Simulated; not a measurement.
## What other settings do to the phonons of CrTe2 monolayer (2H)

Aim: a phonon run on CrTe2 monolayer (2H) at the usual settings, then tests of other inputs against it.

Method: DFT PBE, scalar-relativistic, plane waves, PAW.

This is a report of a sequence of runs, with most program output left out.

### 1. The structure

The cell holds 3 atoms: 1 Cr and 2 Te. Its edges and angles: a = 3.482 Å, b = 3.482 Å, c = 31.000 Å, α = 90.0°, β = 90.0°, γ = 120.0°. Vacuum lies along c.

### 2. Modes at Γ

The cell comes from relaxations at this level that are not shown. The zone centre comes first: it holds the modes that light can see, as far as symmetry allows. The response to a homogeneous field gives the Born charges and the dielectric tensor, and its change with displacement the Raman tensors.

File input.yaml:

```yaml
crystal:
  lattice:
    - [3.4816133192, 0.0, 0.0]
    - [-1.7408066596, 3.0151655806, 0.0]
    - [0.0, 0.0, 31.0]
  atoms:
    - { symbol: Cr, position: [0.3333333333, 0.6666666667, 0.3225806452] }
    - { symbol: Te, position: [0.6666666667, 0.3333333333, 0.3776519681] }
    - { symbol: Te, position: [0.6666666667, 0.3333333333, 0.2675093223] }
  periodic: [true, true, false]
kpoints:
  mp_grid: { grid: [12, 12, 1] }
hamiltonian:
  xc: pbe
scf:
  occupations: { method: fixed }
output:
  eigenvalues: true
phonons:
  method: dfpt
  dielectric: true
  raman: true
```

Run with:

```console
$ dft run input.yaml --threads 8 --pin off --max-ram 14336MiB --backend cpu --events-out ev --progress --plain --runs-dir out
```

It took 4.6 min on 8 threads of Intel Xeon 6975P-C (Granite Rapids), shared host; peak memory 3.9 GiB; 32 min of CPU time.

This step gave:

```yaml
gap_on_the_k_mesh: 0.5289 eV
sum_rule_residual_before_enforcement: 3.77e-5 eV/Å²
miss_of_the_charge_sum_rule: 0.001396 e
estimated_error_of_the_dielectric_tensor: 0.02583
estimated_error_of_the_born_charges: 0.01826 e
point_group: -6m2
area_per_atom: 3.499 Å²
highest_optical_mode_at_the_zone_centre_no_lo_to_term: 330.6 cm⁻¹
lowest_optical_zone_centre_mode: 102.9 cm⁻¹
largest_born_charge_third_of_the_trace: -2.779 e
```

Without the LO-TO term. Patterns of degenerate modes are one choice out of their space. Modes at Γ, with each element's share of the kinetic energy:

| mode | frequency (cm⁻¹) | symmetry | Cr % | Te % |
| --- | --- | --- | --- | --- |
| 1 | 0.0 | acoustic | 17 | 83 |
| 2 | 0.0 | acoustic | 17 | 83 |
| 3 | 0.0 | acoustic | 17 | 83 |
| 4 | 102.9 | E'' | 0 | 100 |
| 5 | 102.9 | E'' | 0 | 100 |
| 6 | 161.3 | A1' | 0 | 100 |
| 7 | 262.8 | E' | 83 | 17 |
| 8 | 262.8 | E' | 83 | 17 |
| 9 | 330.6 | A2'' | 83 | 17 |

Displacements in mode 5 (102.9 cm⁻¹), the largest set to 1:
```
Cr1  0.00  0.00  0.00
Te2  0.24  1.00  0.00
Te3 -0.24 -1.00  0.00
```

Displacements in mode 9 (330.6 cm⁻¹), the largest set to 1:
```
Cr1  0.00  0.00  1.00
Te2  0.00  0.00 -0.20
Te3  0.00  0.00 -0.20
```

Before it was imposed, the acoustic sum rule was missed by 3.8e-5 eV/Å² and the charge sum rule by 0.0014 e. Small misses are needed for a sound result but don't prove that mesh and cutoff are converged. The lowest optical mode is real, 103 cm⁻¹.

### 3. Response at finite wavevector

Stability and thermal properties need the whole zone. Linear response on a 6×6×1 q mesh gives force constants as far as a supercell of that size would, and the tensors from the zone-centre run are typed in so that the long-range dipole term is interpolated apart.

input.yaml, the sections that differ from step 2:

```yaml
phonons:
  method: dfpt
  qmesh: [6, 6, 1]
  temperatures: { t_max: 1000, t_step: 50 }
  qpath:
    path:
      - [0.0, 0.0, 0.0]
      - [0.5, 0.0, 0.0]
      - [0.33333333, 0.33333333, 0.0]
      - [0.0, 0.0, 0.0]
    npoints: 10
  isolated: true
  non_analytic_term:
    high_frequency_dielectric_tensor: [[7.0173, 0.0, 0.0], [0.0, 7.0173, 0.0], [0.0, 0.0, 1.1994]]
    born_effective_charges:
      - { species: Cr, tensor: [[-4.0983, 0.0, 0.0], [0.0, -4.0983, 0.0], [0.0, 0.0, -0.1414]] }
      - { species: Te, tensor: [[2.0492, 0.0, 0.0], [0.0, 2.0492, 0.0], [0.0, 0.0, 0.0707]] }
      - { species: Te, tensor: [[2.0492, 0.0, 0.0], [0.0, 2.0492, 0.0], [0.0, 0.0, 0.0707]] }
    source: "zone-centre run at this cell"
# crystal, kpoints, hamiltonian, scf, output: as in step 2
```

The job ended after 5.7 min (8 threads; peak memory 3.4 GiB).

Numbers from this step:

```yaml
sum_rule_residual_before_enforcement: 6.80e-5 eV/Å²
lowest_frequency_on_the_path: 0 cm⁻¹
highest_frequency_on_the_path_or_at_a_solved_wavevector: 330.6 cm⁻¹
mean_frequency: 162.3 cm⁻¹
lowest_mode_on_the_q_mesh_acoustic_modes_at_gamma_apart: 27.57 cm⁻¹
zero_point_energy_per_atom: 30.18 meV
heat_capacity_at_300_k: 23.42 J/(mol atoms K)
vibrational_entropy_at_300_k: 36.09 J/(mol atoms K)
edges_of_the_widest_gap_between_branches_on_path_and_mesh: 161.3, 241.7 cm⁻¹
```

Frequencies (cm⁻¹) solved at each irreducible wavevector; negative means imaginary. Frequencies by wavevector, by row:

| q in reciprocal lattice units | star | mode 1 | mode 2 | mode 3 | mode 4 | mode 5 | mode 6 | mode 7 | mode 8 | mode 9 |
| --- | --- | --- | --- | --- | --- | --- | --- | --- | --- | --- |
| 0 0 0 | 1 | 0 | 0 | 0 | 102.9 | 102.9 | 161.3 | 262.8 | 262.8 | 330.6 |
| 0 0.1667 0 | 6 | 27.6 | 39.8 | 68 | 106.9 | 120.4 | 154.2 | 263.8 | 275.6 | 319.7 |
| 0 0.3333 0 | 6 | 68.2 | 74.7 | 105.9 | 114.2 | 137.4 | 146.1 | 260.1 | 270.4 | 299.9 |
| 0 -0.5 0 | 3 | 78.1 | 101.3 | 104.7 | 117.4 | 138.2 | 152 | 256.4 | 268.7 | 289 |
| 0.1667 0.1667 0 | 6 | 60.6 | 69.6 | 92.6 | 115.4 | 133.4 | 145.7 | 255.6 | 278 | 304.9 |
| 0.1667 0.3333 0 | 12 | 79.8 | 93.7 | 99.3 | 125.3 | 136.7 | 146.1 | 247.3 | 279.9 | 287.9 |
| 0.3333 0.3333 0 | 2 | 60.4 | 103.9 | 114.5 | 128.4 | 137.1 | 138.3 | 241.7 | 280.7 | 285.4 |

Symmetry leaves 7 wavevectors to solve. The lowest mode among them, the acoustic zeros apart, lies at q = (0, 0.167, 0) and is real, 27.6 cm⁻¹.

### 4. Test: looser force threshold

The change under test: looser force threshold. Small displacements give small forces, which a loose threshold can swamp. Against the base run the input also has finite displacements, to which this key belongs, in place of linear response, in the unit cell, no typed dielectric and Born tensors and a cap on SCF iterations.

input.yaml, the sections that differ from step 3:

```yaml
scf:
  occupations: { method: fixed }
  max_iter: 100
phonons:
  method: fd
  supercell: [1, 1, 1]
  dr2_threshold: 0.0001
  amplitude: 0.002
# crystal, kpoints, hamiltonian, output: as in step 3
```

The job ended after 6.2 s (8 threads; peak memory 1 GiB).

The run finished. A setting was moved off its sound value on purpose, so it serves as a test and not as the result.

The fault put into the input: a force threshold too loose for the displacement.

### 5. Test: cold smearing 0.2 eV

The change under test: cold smearing 0.2 eV. Against the base run the input also has a 2×2×1 q mesh and no typed dielectric and Born tensors.

The program narrowed the width to 0.0754 eV.

input.yaml, the sections that differ from step 4:

```yaml
scf:
  occupations: { method: cold, width: 0.2 }
phonons:
  method: dfpt
  qmesh: [2, 2, 1]
  temperatures: { t_max: 1000, t_step: 50 }
  qpath:
    path:
      - [0.0, 0.0, 0.0]
      - [0.5, 0.0, 0.0]
      - [0.33333333, 0.33333333, 0.0]
      - [0.0, 0.0, 0.0]
    npoints: 10
# crystal, kpoints, hamiltonian, output: as in step 4
```

Elapsed: 57 s, on 8 threads; peak memory 1.9 GiB.

This step gave:

```yaml
sum_rule_residual_before_enforcement: 7.38e-5 eV/Å²
mean_frequency: 162.5 cm⁻¹
lowest_mode_on_the_q_mesh_acoustic_modes_at_gamma_apart: 78.12 cm⁻¹
zero_point_energy_per_atom: 30.21 meV
heat_capacity_at_300_k: 23.43 J/(mol atoms K)
vibrational_entropy_at_300_k: 35.71 J/(mol atoms K)
edges_of_the_widest_gap_between_branches_on_path_and_mesh: 161.3, 256.3 cm⁻¹
```

Frequencies (cm⁻¹) solved at each irreducible wavevector; negative means imaginary. Frequencies by wavevector, by row:

```csv
q in reciprocal lattice units,star,mode 1,mode 2,mode 3,mode 4,mode 5,mode 6,mode 7,mode 8,mode 9
0 0 0,1,0,0,0,102.9,102.9,161.3,262.8,262.8,330.6
0 -0.5 0,3,78.1,101.3,104.7,117.4,138.2,152,256.4,268.7,289
```

Without the LO-TO term. Patterns of degenerate modes are one choice out of their space. The modes at Γ (shares of kinetic energy by element, %):

(Unchanged from step 2.)

With cold smearing 0.2 eV the modes at Γ move by less than 0.1 cm⁻¹.

### 6. Summary of results

```yaml
highest_optical_mode_at_the_zone_centre_no_lo_to_term_base: 331 cm⁻¹
lowest_optical_zone_centre_mode_base: 103 cm⁻¹
highest_optical_mode_at_the_zone_centre_no_lo_to_term_cold_smearing_0p2_ev: 331 cm⁻¹
lowest_optical_zone_centre_mode_cold_smearing_0p2_ev: 103 cm⁻¹
```

What this shows: Of the tests that ran, the largest move (10.4 cm⁻¹) comes with looser force threshold. With finite displacements and looser force threshold in place of linear response, the modes at Γ move by up to 10.4 cm⁻¹, and the result is not to be trusted. With cold smearing 0.2 eV the modes at Γ move by less than 0.1 cm⁻¹. The phonon runs are without spin polarisation, although Cr often carries a moment. In a sheet or slab the interpolated bending branch near Γ is rough, since the rotational sum rule isn't imposed. Dielectric tensors refer to the cell with its vacuum. Spin-orbit coupling is left out, which can matter for the heavy elements here. The starting cell was built on a prototype and not taken from a measurement. These are harmonic frequencies at zero temperature: anharmonic shifts, linewidths and thermal expansion are left out.

[Logs are printed without paths, hosts, clocks, repeated set-up lines and the standing remarks that a program may print on its own settings, such as how far it seeks lower states.]

[Hosts, paths, dates, database ids (printed as entryN), source tags and the programs' standing remarks are cut or masked in the printed files.]
